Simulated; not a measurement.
# Simulated STM of butadiene on Mg(0001), bridge site, part 2 of 4

Wanted: filled- and empty-state images of butadiene on Mg(0001), bridge site.

Plane-wave DFT, r2SCAN-D4, built-in PAW (the session's first sound run).

So far: The starting structure; Relaxing the slab.

## (2) Relaxing the slab (continued)

The steps of the relaxation (22 of 23):

```
step  energy less that of the first step (eV)  largest force component (eV/Å)
   1                                   0.0000                          0.6065
   2                                   0.0967                          1.7286
   3                                   0.0363                          1.7304
   4                                  -0.0173                          0.4627
   5                                  -0.0395                          1.0596
   6                                  -0.0472                          0.9174
   7                                  -0.0607                          0.1694
   8                                  -0.0715                          0.2578
   9                                  -0.0873                          0.1633
  10                                  -0.0914                          0.1284
  11                                  -0.0960                          0.0975
  13                                  -0.0391                          1.9353
  14                                  -0.1050                          0.0869
  15                                  -0.1073                          0.3211
  16                                  -0.1104                          0.1343
  17                                  -0.1120                          0.0657
  18                                  -0.1128                          0.0432
  19                                  -0.1135                          0.0328
  20                                  -0.1142                          0.0269
  21                                  -0.1145                          0.0207
  22                                  -0.1117                          0.5620
  23                                  -0.1151                          0.0141
```

Relaxation steps 2, 3, 13, 22 were tried and not accepted.

The atoms that moved most (Å):

```csv
atom,dx,dy,dz,length
H32,0.098,-1.217,0.258,1.248
H37,-0.121,1.191,0.244,1.222
H33,0.729,-0.708,0.254,1.048
H36,-0.753,0.683,0.246,1.046
C28,0.261,-0.767,0.226,0.841
C31,-0.284,0.741,0.217,0.823
H34,-0.578,-0.384,0.213,0.726
H35,0.555,0.358,0.209,0.692
```

Final coordinates:

```cif
data_structure
_symmetry_space_group_name_H-M 'P 1'
_symmetry_Int_Tables_number 1
_cell_length_a 9.6300
_cell_length_b 9.6300
_cell_length_c 25.1130
_cell_angle_alpha 90.000
_cell_angle_beta 90.000
_cell_angle_gamma 60.000
_cell_volume 2016.89
loop_
_atom_site_label
_atom_site_type_symbol
_atom_site_fract_x
_atom_site_fract_y
_atom_site_fract_z
_atom_site_occupancy
Mg1 Mg 0.00000 0.00000 0.33847 1
Mg2 Mg 0.00000 0.33333 0.33847 1
Mg3 Mg 0.00000 0.66667 0.33847 1
Mg4 Mg 0.33333 0.00000 0.33847 1
Mg5 Mg 0.33333 0.33333 0.33847 1
Mg6 Mg 0.33333 0.66667 0.33847 1
Mg7 Mg 0.66667 0.00000 0.33847 1
Mg8 Mg 0.66667 0.33333 0.33847 1
Mg9 Mg 0.66667 0.66667 0.33847 1
Mg10 Mg 0.22340 0.22065 0.44240 1
Mg11 Mg 0.22169 0.55551 0.44186 1
Mg12 Mg 0.22122 0.89093 0.44350 1
Mg13 Mg 0.55544 0.22232 0.44208 1
Mg14 Mg 0.55640 0.55533 0.44190 1
Mg15 Mg 0.55415 0.88935 0.44259 1
Mg16 Mg 0.88924 0.22055 0.44239 1
Mg17 Mg 0.88847 0.55641 0.44204 1
Mg18 Mg 0.88967 0.88938 0.44251 1
Mg19 Mg 0.99856 0.99966 0.54924 1
Mg20 Mg 0.99893 0.33498 0.54422 1
Mg21 Mg 0.00005 0.66615 0.54604 1
Mg22 Mg 0.33457 0.00035 0.54923 1
Mg23 Mg 0.33292 0.33393 0.54601 1
Mg24 Mg 0.33474 0.66435 0.54439 1
Mg25 Mg 0.66682 0.99956 0.54524 1
Mg26 Mg 0.66625 0.33403 0.54609 1
Mg27 Mg 0.66718 0.66612 0.54617 1
C28 C 0.34264 0.02663 0.67052 1
C29 C 0.25259 0.95553 0.67041 1
C30 C 0.07992 0.04131 0.67028 1
C31 C 0.98981 0.97026 0.67016 1
H32 H 0.47214 0.95733 0.67179 1
H33 H 0.28793 0.15600 0.67163 1
H34 H 0.31152 0.82538 0.67003 1
H35 H 0.02100 0.17146 0.66987 1
H36 H 0.04445 0.84089 0.67133 1
H37 H 0.86029 0.03962 0.67124 1
```

This step gave:

| Property | Result |
| --- | --- |
| energy at zero smearing | -53109.7226 eV |
| work function, upper face | 3.406 eV |
| work function, lower face | 3.859 eV |
| dipole along the normal | 0.2010 e·Å |
| step between the vacuum levels | -0.4528 eV |

The relaxation took 23 steps and lowered the energy by 0.12 eV; the largest force on the free atoms ends at 0.014 eV/Å.

The work function of the upper face is 3.41 eV.

## (3) Images and spectra

This step: plane-wave DFT, r2SCAN-D4, built-in PAW; Tersoff-Hamann images.

In the Tersoff-Hamann model the current follows the density of the states between the Fermi level and the bias, at the tip's place. That density is a faint tail, so the mesh is dense, empty bands are added and converged tightly, and narrow windows give the spectrum.

Contents of input.yaml:

```yaml
crystal:
  lattice:
    - [9.63, 0.0, 0.0]
    - [4.815, 8.3398246384, 0.0]
    - [0.0, 0.0, 25.11304]
  atoms:
    - { symbol: Mg, position: [0.0, 0.0, 0.338469576] }
    - { symbol: Mg, position: [0.0, 0.33333333, 0.338469576] }
    - { symbol: Mg, position: [0.0, 0.66666667, 0.338469576] }
    - { symbol: Mg, position: [0.33333333, 0.0, 0.338469576] }
    - { symbol: Mg, position: [0.33333333, 0.33333333, 0.338469576] }
    - { symbol: Mg, position: [0.33333333, 0.66666667, 0.338469576] }
    - { symbol: Mg, position: [0.66666667, 0.0, 0.338469576] }
    - { symbol: Mg, position: [0.66666667, 0.33333333, 0.338469576] }
    - { symbol: Mg, position: [0.66666667, 0.66666667, 0.338469576] }
    - { symbol: Mg, position: [0.2234018767, 0.2206540779, 0.4423989592] }
    - { symbol: Mg, position: [0.2216948284, 0.5555071976, 0.4418638158] }
    - { symbol: Mg, position: [0.2212233318, 0.8909299573, 0.443500793] }
    - { symbol: Mg, position: [0.5554435544, 0.222322211, 0.4420768486] }
    - { symbol: Mg, position: [0.5563971032, 0.5553299944, 0.4419025116] }
    - { symbol: Mg, position: [0.5541484736, 0.8893485809, 0.4425918412] }
    - { symbol: Mg, position: [0.8892372457, 0.2205532531, 0.4423943799] }
    - { symbol: Mg, position: [0.8884735953, 0.556414226, 0.4420393933] }
    - { symbol: Mg, position: [0.8896741808, 0.8893802689, 0.4425077059] }
    - { symbol: Mg, position: [-0.0014366782, -0.0003396485, 0.5492389926] }
    - { symbol: Mg, position: [-0.0010666237, 0.3349797961, 0.5442174393] }
    - { symbol: Mg, position: [5.24221e-05, 0.6661495234, 0.5460446666] }
    - { symbol: Mg, position: [0.3345688692, 0.000353588, 0.5492341162] }
    - { symbol: Mg, position: [0.3329172235, 0.3339301437, 0.546010562] }
    - { symbol: Mg, position: [0.3347412738, 0.6643500689, 0.5443912401] }
    - { symbol: Mg, position: [0.6668178258, -0.0004360144, 0.5452412271] }
    - { symbol: Mg, position: [0.6662514445, 0.334034074, 0.5460869697] }
    - { symbol: Mg, position: [0.6671827338, 0.6661178229, 0.5461731381] }
    - { symbol: C, position: [0.3426415999, 0.0266305305, 0.6705230116] }
    - { symbol: C, position: [0.2525873375, 0.9555332896, 0.6704078696] }
    - { symbol: C, position: [0.0799205497, 0.0413051011, 0.6702762405] }
    - { symbol: C, position: [-0.0101858727, 0.9702586793, 0.6701634815] }
    - { symbol: H, position: [0.4721444233, -0.0426711923, 0.6717872845] }
    - { symbol: H, position: [0.2879319249, 0.15600442, 0.6716256228] }
    - { symbol: H, position: [0.311523017, 0.8253790136, 0.6700300156] }
    - { symbol: H, position: [1.0209972794, 0.1714623961, 0.6698672342] }
    - { symbol: H, position: [0.0444493703, 0.8408935385, 0.6713325897] }
    - { symbol: H, position: [0.8602924596, 1.039620735, 0.6712377574] }
kpoints:
  mp_grid: { grid: [6, 6, 1] }
hamiltonian:
  xc: r2scan
  dispersion: d4
scf:
  occupations: { method: fermi_dirac, width: 0.05 }
  convergence: { dr2_threshold: 1.0e-09 }
  n_extra_bands: 65
efield:
  axis: 3
  dipole_correction: true
  ramp_position: 0.97
  ramp_width: 0.06
output:
  band_densities:
    - { e_range: [-0.2, 0] }
    - { e_range: [-0.7, 0] }
    - { e_range: [-1.5, 0] }
    - { e_range: [0, 0.2] }
    - { e_range: [0, 0.7] }
    - { e_range: [0, 1.5] }
    - { e_range: [-2.0, -1.8] }
    - { e_range: [-1.8, -1.6] }
    - { e_range: [-1.6, -1.4] }
    - { e_range: [-1.4, -1.2] }
    - { e_range: [-1.2, -1.0] }
    - { e_range: [-1.0, -0.8] }
    - { e_range: [-0.8, -0.6] }
    - { e_range: [-0.6, -0.4] }
    - { e_range: [-0.4, -0.2] }
    - { e_range: [0.2, 0.4] }
    - { e_range: [0.4, 0.6] }
    - { e_range: [0.6, 0.8] }
    - { e_range: [0.8, 1.0] }
    - { e_range: [1.0, 1.2] }
    - { e_range: [1.2, 1.4] }
    - { e_range: [1.4, 1.6] }
    - { e_range: [1.6, 1.8] }
    - { e_range: [1.8, 2.0] }
  band_residual_tolerance: 0.0001
  dos: { projected: true, e_range: [-5, 4] }
  write_potential: true
  write_density: true
  volumetric_format: npy
basis:
  ecutwfc: "600 eV"
```

The run is started by

```bash
> dft run input.yaml --threads 4 --pin off --max-ram 12288MiB --backend cpu --events-out ev --progress --plain --runs-dir out
```

Numbers of over 12 decimals in the logs are rounded to 6 here.

Output:

```text
[...]
Crystal: 37 atoms, lattice volume = 2016.891 Å³
Basis set: ecut = 600 eV, 67415 PW (Γ), exchange–correlation on 320×320×864 points (64 copies of the dense FFT grid, shifted against one another)
Bands: 211, of which v1, the nominal top of the filled ones, is band 146 counted from 1 (145 counted from 0)
Symmetry: 1 space group operations
[...]
k-points: 20 of 36 (time reversal used)
[...]
SCF iter   1: F=—  HF=-53109.990621 eV  |F-HF|=—  |Δ(HF+E_count)|=         —  Δρ=4.53e-3  dr2=3.84e-1  dr2_τ=7.91e-1  ethr=1.77e-3  p=-0.080 e·Å  D=-7.14e-3 V/Å  ΔV_dip=0.18 eV  dr2_dipole=4.37e-2  V_vac-E_F(+/−)=4.02/3.85 eV  ⟨swp⟩=9.6  Hψ=20209  notcnv=0  defer=536
[...]
SCF iter  11: F=-53109.877824 eV  HF=-53109.877824 eV  |F-HF|=2.33e-10  |Δ(HF+E_count)|=   2.51e-9  Δρ=6.51e-8  dr2=1.21e-10  dr2_τ=2.86e-12  ethr=1.00e-12  p=0.204 e·Å  D=1.83e-2 V/Å  ΔV_dip=-0.46 eV  dr2_dipole=1.97e-12  V_vac-E_F(+/−)=3.43/3.89 eV  ⟨swp⟩=27.5  Hψ=28243  notcnv=0
[...]
SCF 1 converged in 11 iterations: F = -53109.877824 eV  dr2 = 1.21e-10
[...]
WARN: The input density's exchange-correlation potential varies sharply where the density is thin. Do not read a vacuum level from v_tot or v_xc, or from such a field of the output density. On a cell that repeats whose density bears no net charge and no dipole along the vacuum's axis use v_es (v_loc + v_h of the components); under efield.dipole_correction with no amplitude use v_es + v_field, which holds any external [...]
SCF converged after 11 iterations
Free energy (F): -53109.877824 eV
[...]
Internal energy: -53109.756988 eV  (E = F + TS)
E sigma→0 (E₀):  -53109.817406 eV
Entropy (-TS):   -0.120836 eV (-3.266 meV/atom)
Fermi energy:    -0.472739 eV
Dipole field:    D = 0.018309 V/Å  (p = 0.204075 e·Å, saw-weighted, corrected)
Work function:   Φ+ = 3.4274 eV   Φ− = 3.8872 eV
[...]
--- Band table (eV; the first three rows and the last of 20) ---
  k-point 0: bands = [... 142 lower, -0.7273, -0.6366, -0.6342, -0.4337, -0.4250, 0.1475, 0.2178, 0.3638, ... 61 higher]
  k-point 1: bands = [... 142 lower, -0.7744, -0.5498, -0.5465, -0.4173, -0.4056, 0.0721, 0.3676, 0.4514, ... 61 higher]
  k-point 2: bands = [... 142 lower, -1.1092, -0.6241, -0.5750, -0.4348, -0.4190, -0.3797, 0.2426, 0.3646, ... 61 higher]
  k-point 19: bands = [... 142 lower, -0.8432, -0.7513, -0.3976, -0.3627, -0.3360, -0.3229, -0.3164, 0.1960, ... 61 higher]
--- Band densities, each state counted as filled ---
  window                                       electrons  max residual (eV)  cut levels
  e_range: [-0.2, 0]                            2.777778             2.3e-6           0
  e_range: [-0.7, 0]                            9.111111             2.3e-6           0
  e_range: [-1.5, 0]                           18.666667             2.3e-6           0
  e_range: [0, 0.2]                             2.722222             1.7e-5           0
  e_range: [0, 0.7]                             7.000000             3.6e-5           0
  e_range: [0, 1.5]                            19.833333             4.3e-5           0
  e_range: [-2, -1.8]                           2.500000             5.6e-7           0
  e_range: [-1.8, -1.6]                         1.611111             5.5e-7           0
  e_range: [-1.6, -1.4]                         2.166667             5.8e-7           0
  e_range: [-1.4, -1.2]                         1.611111             5.5e-7           0
  e_range: [-1.2, -1]                           1.833333             5.9e-7           0
  e_range: [-1, -0.8]                           2.944444             8.6e-7           0
  e_range: [-0.8, -0.6]                         3.777778             8.4e-7           0
  e_range: [-0.6, -0.4]                         2.166667             8.5e-7           0
  e_range: [-0.4, -0.2]                         2.277778             2.1e-6           0
  e_range: [0.2, 0.4]                           2.111111             3.0e-5           0
  e_range: [0.4, 0.6]                           1.111111             3.1e-5           0
  e_range: [0.6, 0.8]                           3.333333             4.3e-5           0
  e_range: [0.8, 1]                             3.055556             1.9e-5           0
  e_range: [1, 1.2]                             3.888889             3.3e-5           0
  e_range: [1.2, 1.4]                           1.833333             3.7e-5           0
  e_range: [1.4, 1.6]                           4.777778             3.4e-5           0
  e_range: [1.6, 1.8]                           1.611111             2.2e-5           0
  e_range: [1.8, 2]                             2.388889             2.3e-5           0
```

The job ended after 18 min (4 threads of Arm Neoverse V2, shared host; peak memory 10 GiB; 72 min of CPU time).

Numbers from this step:

```
energy at zero smearing        : -53109.8174 eV
work function, upper face      : 3.427 eV
work function, lower face      : 3.887 eV
dipole along the normal        : 0.2041 e·Å
decay constant at -0.2 V       : 1.098 Å⁻¹
decay constant at -0.7 V       : 1.109 Å⁻¹
decay constant at -1.5 V       : 1.146 Å⁻¹
decay constant at +0.2 V       : 1.082 Å⁻¹
decay constant at +0.7 V       : 1.061 Å⁻¹
decay constant at +1.5 V       : 0.9840 Å⁻¹
step between the vacuum levels : -0.4598 eV
```

Tip height over the top atom over a1 and a2. Constant current at the density 3.325e-07 e/Å^3, sample bias +0.2 V.

Ten even steps from '_' (2.74 Å) to '@' (4.11 Å):
```
%%@@@@@@@@@@@@@@@@@@%%%%%%##**++==------==++**##%%%%%%
%%%%%%@@@@@@@@@@@@%%%%%%%%##****++==----==++**####%%%%
%%%%%%%%%%@@@@@@@@%%%%%%####****++==--::--==++**####%%
########%%%%%%%%%%%%######****++==----::::--==++**####
********##############******++++==--::::::::--==++****
++****++++++************++++====----::::....::--====++
==============++++++++======------::::........::::--==
----------------------------::::::................::::
::::::::::........::::::::::..........................
............________............____________________..
______________________________________________________
______________________________________________________
______________________________________________________
______________________________________________________
______________________________________________________
______________________________________________________
________............__________________________....____
..........::::::::..............................::::..
----::::----------::::..................::::::--------
++==================----::..........::::------======++
******++++++++++++++++==--::::..::::::----====++++****
##########************++==--::::::::----==++++******##
%%%%%%%%%%############**++==--::::::--==++++****######
%%%%@@@@%%%%%%%%%%%%%%##**++==--------==++****####%%%%
%%@@@@@@@@@@@@%%%%%%%%%%##**++==------==++**####%%%%%%
@@@@@@@@@@@@@@@@@@%%%%%%%%##**++==----==++**####%%%%%%
%%@@@@@@@@@@@@@@@@@@%%%%%%##**++==------++**####%%%%%%
```
Columns: a1 from 0 to 0.975; rows upwards: a2 from 0 to 0.975.

Tip height over the top atom over a1 and a2. Constant current at the density 2.216e-06 e/Å^3, sample bias +0.7 V.

Ten even steps from '0' (2.54 Å) to '9' (4.06 Å):
```
988888888899999876667899999
988888888889998876666789999
988778887778888876556788999
988777777777788776555678899
887766666666667666544556788
777654555555555655443345677
676654334444344444433334566
555543212222223333332223345
444432100011111222222222233
233322100000001112222111122
122221100000000111111111111
111111100000000111111111111
111111100000000111111111111
001111110000001111111100000
000111111111111111111000000
000111111111111111111000000
000122222211111111111100000
000123443322211222222111100
211234555443222222332222222
332245666655432233344333333
554445677776543334455554445
666556788887764444556666556
777766788998876545567777666
778877789999887655667888877
888888889999988765677888888
888888888999998766667899998
888888888999999876667899999
```
Columns: a1 from 0 to 0.975; rows upwards: a2 from 0 to 0.975.

Tip height over the top atom over a1 and a2. Constant current at the density 3.805e-07 e/Å^3, sample bias -0.2 V.

Ten even steps from '_' (2.87 Å) to '@' (4.02 Å):
```
@@@@@@@@@@@@@@@@@@@@@@@@%%####++==------==++**##%%%%@@
%%%%@@@@@@@@@@@@@@@@@@%%%%####**++==------==**####%%%%
%%%%%%%%%%@@@@@@@@@@%%%%%%####**++==------==++**####%%
##########%%%%%%%%%%%%%%####****++==--::::--==++****##
************##############****++====--::::::--====++**
++++++++++++++++**********++++++==----::::::::::--==++
========------====++++++++++====------::::::::::::----
::----::::::..::::------==----------::::::........::::
....::......______..::::::::::::::::::::::............
..........____________......::::::::::::..............
......____________________............................
__________________________..........................__
____________________________....................______
____________________________..................________
________________________......................________
______________..................................______
__________..........................::::::::......____
..______........................::::::::::::::::::....
::::....::::::::::::::..........::::::::------------::
====--------====------::::....::::::------============
**++++++==++++++++++==--::::::::::::----====++++++****
######**************++++==--::::::::--==++++******####
%%%%%%################**++==--::::----==++****######%%
%%@@@@%%%%%%%%%%%%%%####**++==--------==++**####%%%%%%
@@@@@@@@@@@@@@@@%%%%%%%%##**++==------==++**##%%%%%%@@
@@@@@@@@@@@@@@@@@@@@@@%%%%##**++==----==++**##%%%%%%@@
@@@@@@@@@@@@@@@@@@@@@@%%%%##**++==------==**####%%%%@@
```
Columns: a1 from 0 to 0.975; rows upwards: a2 from 0 to 0.975.

[end of part 2 of 4]

[Logs are printed without paths, hosts, clocks, repeated set-up lines and the standing remarks that a program may print on its own settings, such as how far it seeks lower states.]

[Hosts, paths, dates, database ids (printed as entryN), source tags and the programs' standing remarks are cut or masked in the printed files.]
